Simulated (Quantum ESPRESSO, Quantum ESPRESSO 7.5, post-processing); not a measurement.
# 1T-PdS2, 1 layer: vacuum convergence

Aim: how far one choice must go before the vacuum level and the energy of 1T-PdS2, 1 layer stand still, and what it costs.

Method: plane-wave DFT, PBE, GBRV ultrasoft pseudopotentials, in Quantum ESPRESSO 7.5.

This is a report of a sequence of runs, with most program output left out.

### 1. Starting point

The cell holds 3 atoms: 2 S and 1 Pd. Cell: a = 3.550 Å, b = 3.550 Å, c = 26.178 Å, α = 90.0°, β = 90.0°, γ = 120.0°. It derives from PdS2. Vacuum lies along c.

### 2. SCF with pw.x: 24 Å of vacuum

The first run is the reference of the series.

Contents of c0.in:

```
&control
  prefix = 'c0'
  outdir = './out'
  pseudo_dir = './pseudo'
  calculation = 'scf'
  tprnfor = .true.
/
&system
  ibrav = 0
  nat = 3
  ntyp = 2
  ecutwfc = 40
  ecutrho = 200
  occupations = 'smearing'
  smearing = 'fd'
  degauss = 0.004
/
&electrons
  conv_thr = 1e-07
  mixing_beta = 0.4
  electron_maxstep = 120
  mixing_mode = 'local-TF'
/
ATOMIC_SPECIES
  S   32.0600  s_pbe_v1.4.uspp.F.UPF
  Pd  106.4200  pd_pbe_v1.4.uspp.F.UPF
CELL_PARAMETERS angstrom
  3.55000000000000 0.00000000000000 0.00000000000000
  -1.77500000000000 3.07439018343476 0.00000000000000
  0.00000000000000 0.00000000000000 26.17826322253916
ATOMIC_POSITIONS crystal
  S   0.666666666667 0.333333333333 0.458395574144
  Pd  0.000000000000 0.000000000000 0.500000000000
  S   0.333333333333 0.666666666667 0.541604425856
K_POINTS automatic
  12 12 1 0 0 0
```

The run is started by

```console
$ OMP_NUM_THREADS=1 mpirun -n 4 pw.x -nk 4 -in c0.in > c0.out
```

Run time: 41 s. Hardware: 4 MPI ranks of Intel Xeon Platinum 8259CL at 2.50GHz (Skylake/Cascade Lake), shared host; peak memory 0.71 GiB.

Numbers from this step:

- free energy: -3359.4070 eV
- Fermi energy: -2.584 eV
- valence top, on the run's zero: -3.153 eV
- conduction bottom, on the run's zero: -2.077 eV
- gap by band count: 1.075 eV

The program's own clock; routines nest. Time by routine:

```tsv
routine	wall time (s)	calls
PWSCF	40.72	1
electrons	37.7	1
c_bands	19.3	15
cegterg	16.73	75
h_psi	14.03	619
fftw	12.62	9022
vloc_psi	12.34	619
mix_rho	7.54	15
sum_band	6.33	15
ffts	3.84	1753
newd	3.24	16
init_run	2.29	1
v_of_rho	1.37	16
calbec	1.14	714
```

The run needed 15 iterations to bring the estimated error under 1e-07 Ry; the largest force on any atom, held or free, is 1.87 eV/Å, so this geometry is far from relaxed and its levels are not those of the real material.

### 3. Potential by pp.x

plot_num = 11 writes the bare and Hartree potential. It leaves out exchange and correlation, which fade slowly, so it flattens close to the surface.

Contents of c0.pot.in:

```
&inputpp
  prefix = 'c0'
  outdir = './out'
  filplot = 'c0.pot.dat'
  plot_num = 11
/
```

The run is started by

```console
$ OMP_NUM_THREADS=1 mpirun -n 4 pp.x -in c0.pot.in > c0.pot.out
```

It took 1.6 s on 4 MPI ranks; peak memory 0.11 GiB; 5.4 s of CPU time.

Read from the output:

- potential in the middle of the vacuum, over the valence top: 6.073 eV

Electrostatic potential energy of an electron; zero at the highest filled level of the SCF mesh. The potential energy, planar mean by z:

z (Å), potential energy, planar mean (eV) and a bar from the least value:
```
      0.0        6.1 ##############################
      0.5        6.1 ##############################
      1.0        6.1 ##############################
      1.5        6.1 ##############################
      2.0        6.1 ##############################
      2.5        6.1 ##############################
      3.0        6.1 ##############################
      3.5        6.1 ##############################
      4.0        6.1 ##############################
      4.5        6.1 ##############################
      5.0        6.1 ##############################
      5.5        6.1 ##############################
      6.0        6.1 ##############################
      6.5        6.1 ##############################
      7.0        6.1 ##############################
      7.5        6.1 ##############################
      8.0        6.1 ##############################
      8.5        6.1 ##############################
      9.0        6.1 ##############################
      9.5        6.1 ##############################
     10.0        6.0 ##############################
     10.5        5.6 #############################
     11.0        4.1 ###########################
     11.5       -2.5 ###############
     12.0      -10.9 #
     12.5       -9.3 ###
     13.0       -7.9 ######
     13.5       -8.1 #####
     14.0      -11.2 
     14.5       -6.4 ########
     15.0        2.7 ########################
     15.5        5.3 #############################
     16.0        5.9 ##############################
     16.5        6.0 ##############################
     17.0        6.1 ##############################
     17.5        6.1 ##############################
     18.0        6.1 ##############################
     18.5        6.1 ##############################
     19.0        6.1 ##############################
     19.5        6.1 ##############################
     20.0        6.1 ##############################
     20.5        6.1 ##############################
     21.0        6.1 ##############################
     21.5        6.1 ##############################
     22.0        6.1 ##############################
     22.5        6.1 ##############################
     23.0        6.1 ##############################
     23.5        6.1 ##############################
     24.0        6.1 ##############################
     24.5        6.1 ##############################
     25.0        6.1 ##############################
     25.5        6.1 ##############################
     26.0        6.1 ##############################
```

Inside the slab this potential holds the local part of the pseudopotentials, which can be repulsive at the nuclei; only its value in the vacuum has a meaning of its own.

### 4. Ground state: 18 Å of vacuum

c2.in is the input of step 2 with these lines changed:

```diff
@@ -1,3 +1,3 @@
 &control
-  prefix = 'c0'
+  prefix = 'c2'
   outdir = './out'
@@ -29,7 +29,7 @@
   -1.77500000000000 3.07439018343476 0.00000000000000
-  0.00000000000000 0.00000000000000 26.17826322253916
+  0.00000000000000 0.00000000000000 20.17826322253916
 ATOMIC_POSITIONS crystal
-  S   0.666666666667 0.333333333333 0.458395574144
+  S   0.666666666667 0.333333333333 0.446024511661
   Pd  0.000000000000 0.000000000000 0.500000000000
-  S   0.333333333333 0.666666666667 0.541604425856
+  S   0.333333333333 0.666666666667 0.553975488339
 K_POINTS automatic
```

The run is started by

```console
$ OMP_NUM_THREADS=1 mpirun -n 4 pw.x -nk 4 -in c2.in > c2.out
```

Run time: 31 s. Hardware: 4 MPI ranks; peak memory 0.6 GiB; 2 min of CPU time.

This step gave:

```
Fermi energy                         : -1.715 eV
valence top, on the run's zero       : -2.284 eV
conduction bottom, on the run's zero : -1.209 eV
gap by band count                    : 1.076 eV
```

The program's own clock; routines nest. Time by routine:

```tsv
routine	wall time (s)	calls
PWSCF	30.17	1
electrons	26.92	1
c_bands	13.85	14
cegterg	11.79	70
h_psi	10.27	492
fftw	9.51	8158
vloc_psi	9.18	492
mix_rho	5.06	14
sum_band	4.71	14
ffts	3.01	1592
init_run	2.68	1
newd	2.36	15
fft	1.12	204
hinit0	1.1	1
```

### 5. Electrostatic potential

Contents of c2.pot.in:

```
&inputpp
  prefix = 'c2'
  outdir = './out'
  filplot = 'c2.pot.dat'
  plot_num = 11
/
```

The run is started by

```console
$ OMP_NUM_THREADS=1 mpirun -n 4 pp.x -in c2.pot.in > c2.pot.out
```

It took 1.6 s on 4 MPI ranks; peak memory 0.11 GiB.

Counted from each run's own zero (the valence top), the vacuum level differs from the first run's by +0 meV.

### 6. Self-consistent run: 14 Å of vacuum

c4.in is the input of step 4 with these lines changed:

```diff
@@ -1,3 +1,3 @@
 &control
-  prefix = 'c2'
+  prefix = 'c4'
   outdir = './out'
@@ -29,7 +29,7 @@
   -1.77500000000000 3.07439018343476 0.00000000000000
-  0.00000000000000 0.00000000000000 20.17826322253916
+  0.00000000000000 0.00000000000000 16.17826322253916
 ATOMIC_POSITIONS crystal
-  S   0.666666666667 0.333333333333 0.446024511661
+  S   0.666666666667 0.333333333333 0.432679324332
   Pd  0.000000000000 0.000000000000 0.500000000000
-  S   0.333333333333 0.666666666667 0.553975488339
+  S   0.333333333333 0.666666666667 0.567320675668
 K_POINTS automatic
```

The run is started by

```console
$ OMP_NUM_THREADS=1 mpirun -n 4 pw.x -nk 4 -in c4.in > c4.out
```

Elapsed: 23 s, on 4 MPI ranks; peak memory 0.38 GiB.

This step gave:

```
free energy                          : -3359.4071 eV
Fermi energy                         : -0.7787 eV
valence top, on the run's zero       : -1.348 eV
conduction bottom, on the run's zero : -0.2720 eV
```

The program's own clock; routines nest. Time by routine:

```tsv
routine	wall time (s)	calls
PWSCF	22.63	1
electrons	20.25	1
c_bands	9.95	13
cegterg	8.23	65
h_psi	6.99	390
fftw	6.51	7408
vloc_psi	6.2	390
mix_rho	4.36	13
sum_band	3.46	13
ffts	2.38	1503
init_run	1.87	1
newd	1.76	14
hinit0	1.02	1
fft	0.95	191
```

### 7. Electrostatic potential

Contents of c4.pot.in:

```
&inputpp
  prefix = 'c4'
  outdir = './out'
  filplot = 'c4.pot.dat'
  plot_num = 11
/
```

The run is started by

```console
$ OMP_NUM_THREADS=1 mpirun -n 4 pp.x -in c4.pot.in > c4.pot.out
```

The job ended after 1.6 s (4 MPI ranks; peak memory 0.11 GiB).

Read from the output:

* potential in the middle of the vacuum, over the valence top: 6.072 eV

Counted from each run's own zero (the valence top), the vacuum level differs from the first run's by -0 meV.

### 8. Ground state: 12 Å of vacuum

c6.in is the input of step 6 with these lines changed:

```diff
@@ -1,3 +1,3 @@
 &control
-  prefix = 'c4'
+  prefix = 'c6'
   outdir = './out'
@@ -29,7 +29,7 @@
   -1.77500000000000 3.07439018343476 0.00000000000000
-  0.00000000000000 0.00000000000000 16.17826322253916
+  0.00000000000000 0.00000000000000 14.17826322253916
 ATOMIC_POSITIONS crystal
-  S   0.666666666667 0.333333333333 0.432679324332
+  S   0.666666666667 0.333333333333 0.423183002447
   Pd  0.000000000000 0.000000000000 0.500000000000
-  S   0.333333333333 0.666666666667 0.567320675668
+  S   0.333333333333 0.666666666667 0.576816997553
 K_POINTS automatic
```

The run is started by

```console
$ OMP_NUM_THREADS=1 mpirun -n 4 pw.x -nk 4 -in c6.in > c6.out
```

Run time: 20 s. Hardware: 4 MPI ranks; peak memory 0.36 GiB.

This step gave:

- free energy: -3359.4069 eV
- Fermi energy: -0.1117 eV
- valence top, on the run's zero: -0.6804 eV
- conduction bottom, on the run's zero: 0.3949 eV
- gap by band count: 1.075 eV

The program's own clock; routines nest. Time by routine:

```tsv
routine	wall time (s)	calls
PWSCF	19.17	1
electrons	17.06	1
c_bands	8.45	12
cegterg	7.37	60
h_psi	6.3	360
fftw	5.81	6928
vloc_psi	5.54	360
mix_rho	3.42	12
sum_band	2.97	12
ffts	2.02	1308
init_run	1.6	1
newd	1.54	13
v_of_rho	0.73	13
hinit0	0.58	1
```

### 9. Electrostatic potential

Contents of c6.pot.in:

```
&inputpp
  prefix = 'c6'
  outdir = './out'
  filplot = 'c6.pot.dat'
  plot_num = 11
/
```

The run is started by

```console
$ OMP_NUM_THREADS=1 mpirun -n 4 pp.x -in c6.pot.in > c6.pot.out
```

Elapsed: 1.4 s, on 4 MPI ranks; peak memory 0.11 GiB; 4.6 s of CPU time.

Numbers from this step:

* potential in the middle of the vacuum, over the valence top: 6.071 eV

Counted from each run's own zero (the valence top), the vacuum level differs from the first run's by -1 meV.

### 10. SCF with pw.x: 10 Å of vacuum

c8.in is the input of step 8 with these lines changed:

```diff
@@ -1,3 +1,3 @@
 &control
-  prefix = 'c6'
+  prefix = 'c8'
   outdir = './out'
@@ -29,7 +29,7 @@
   -1.77500000000000 3.07439018343476 0.00000000000000
-  0.00000000000000 0.00000000000000 14.17826322253916
+  0.00000000000000 0.00000000000000 12.17826322253916
 ATOMIC_POSITIONS crystal
-  S   0.666666666667 0.333333333333 0.423183002447
+  S   0.666666666667 0.333333333333 0.410567575083
   Pd  0.000000000000 0.000000000000 0.500000000000
-  S   0.333333333333 0.666666666667 0.576816997553
+  S   0.333333333333 0.666666666667 0.589432424917
 K_POINTS automatic
```

The run is started by

```console
$ OMP_NUM_THREADS=1 mpirun -n 4 pw.x -nk 4 -in c8.in > c8.out
```

Run time: 16 s. Hardware: 4 MPI ranks; peak memory 0.43 GiB.

Numbers from this step:

```
free energy                          : -3359.4070 eV
Fermi energy                         : 0.7736 eV
valence top, on the run's zero       : 0.2047 eV
conduction bottom, on the run's zero : 1.280 eV
gap by band count                    : 1.076 eV
```

The program's own clock; routines nest. Time by routine:

```tsv
routine	wall time (s)	calls
PWSCF	15.39	1
electrons	12.93	1
c_bands	6.86	13
cegterg	6.01	65
h_psi	5.35	340
fftw	5.01	7458
vloc_psi	4.79	340
mix_rho	2.79	13
init_run	2.09	1
sum_band	1.98	13
ffts	1.85	1443
newd	0.94	14
hinit0	0.75	1
fft	0.62	191
```

### 11. Potential by pp.x

Contents of c8.pot.in:

```
&inputpp
  prefix = 'c8'
  outdir = './out'
  filplot = 'c8.pot.dat'
  plot_num = 11
/
```

The run is started by

```console
$ OMP_NUM_THREADS=1 mpirun -n 4 pp.x -in c8.pot.in > c8.pot.out
```

It took 1.4 s on 4 MPI ranks; peak memory 0.11 GiB; 4.8 s of CPU time.

Numbers from this step:

| Quantity | Value |
| --- | --- |
| potential in the middle of the vacuum, over the valence top | 6.072 eV |

Counted from each run's own zero (the valence top), the vacuum level differs from the first run's by -1 meV.

### 12. Self-consistent run: 8 Å of vacuum

c10.in is the input of step 10 with these lines changed:

```diff
@@ -1,3 +1,3 @@
 &control
-  prefix = 'c8'
+  prefix = 'c10'
   outdir = './out'
@@ -29,7 +29,7 @@
   -1.77500000000000 3.07439018343476 0.00000000000000
-  0.00000000000000 0.00000000000000 12.17826322253916
+  0.00000000000000 0.00000000000000 10.17826322253916
 ATOMIC_POSITIONS crystal
-  S   0.666666666667 0.333333333333 0.410567575083
+  S   0.666666666667 0.333333333333 0.392994355967
   Pd  0.000000000000 0.000000000000 0.500000000000
-  S   0.333333333333 0.666666666667 0.589432424917
+  S   0.333333333333 0.666666666667 0.607005644033
 K_POINTS automatic
```

The run is started by

```console
$ OMP_NUM_THREADS=1 mpirun -n 4 pw.x -nk 4 -in c10.in > c10.out
```

Elapsed: 12 s, on 4 MPI ranks; peak memory 0.4 GiB; 48 s of CPU time.

Read from the output:

```
free energy                          : -3359.4065 eV
Fermi energy                         : 2.009 eV
valence top, on the run's zero       : 1.442 eV
conduction bottom, on the run's zero : 2.515 eV
gap by band count                    : 1.074 eV
```

The program's own clock; routines nest. Time by routine:

```tsv
routine	wall time (s)	calls
PWSCF	11.45	1
electrons	9.47	1
c_bands	4.95	12
cegterg	4.29	60
h_psi	3.82	284
fftw	3.6	6872
vloc_psi	3.42	284
mix_rho	2.07	12
init_run	1.63	1
sum_band	1.47	12
ffts	1.47	1342
hinit0	0.69	1
newd	0.59	13
fft	0.49	178
```

### 13. Electrostatic potential

Contents of c10.pot.in:

```
&inputpp
  prefix = 'c10'
  outdir = './out'
  filplot = 'c10.pot.dat'
  plot_num = 11
/
```

The run is started by

```console
$ OMP_NUM_THREADS=1 mpirun -n 4 pp.x -in c10.pot.in > c10.pot.out
```

Wall time 1.4 s (4 MPI ranks); peak memory 0.11 GiB.

Read from the output:

| Quantity | Value |
| --- | --- |
| potential in the middle of the vacuum, over the valence top | 6.064 eV |

Counted from each run's own zero (the valence top), the vacuum level differs from the first run's by -9 meV.

### 14. The series side by side

All levels:

```tsv
level	vacuum level over the valence top (eV)	its change from the first (meV)	energy from the first (meV an atom)	SCF iterations	wall time (s)	peak memory (GiB)	CPU time (s)
24 Å of vacuum	6.073	0	0	15	41.44	0.71	164.8
18 Å of vacuum	6.073	0.05011	-0.0234	14	30.87	0.6	122.6
14 Å of vacuum	6.072	-0.3347	-0.02585	13	23.33	0.38	92.48
12 Å of vacuum	6.071	-1.231	0.01079	12	19.87	0.36	78.65
10 Å of vacuum	6.072	-1.039	-0.01469	13	16.09	0.43	63.54
8 Å of vacuum	6.064	-8.546	0.1485	12	12.15	0.4	47.79
```

### 15. Outcome

```yaml
vacuum_level_over_the_valence_top_24_a_of_vacuum: 6.073 eV
cheapest_step_of_the_main_series_that_with_all_steps_before_it_keeps_the_vacuum_level_within_20_mev_of_the_first: 8 Å of vacuum: -9 meV, 48 s of CPU time against 2.7 min
setting_with_the_largest_shift_of_the_level: 8 Å of vacuum: -9 meV
```

In words: The cheapest step of the main series that, with all steps before it, keeps the vacuum level within 20 meV of the first is 8 Å of vacuum: -9 meV, 48 s of CPU time against 2.7 min. Over the series the energy moves by up to 0.149 meV an atom and the vacuum level by up to 9 meV. The level is read in the middle of the vacuum, where a short gap still holds the tails of both faces. The times come from a shared host and are rough. Peak memory is sampled during the run and can miss the peak. The geometry is as built, not relaxed.

[Logs are printed without paths, hosts, clocks, repeated set-up lines and the standing remarks that a program may print on its own settings, such as how far it seeks lower states.]

[Hosts, paths, dates, database ids (printed as entryN), source tags and the programs' standing remarks are cut or masked in the printed files.]

[Maps of the electrostatic potential energy from the unnamed code leave out the sawtooth potential of an applied field or a dipole correction, so their vacuum need not be flat; planar profiles and work functions include it.]
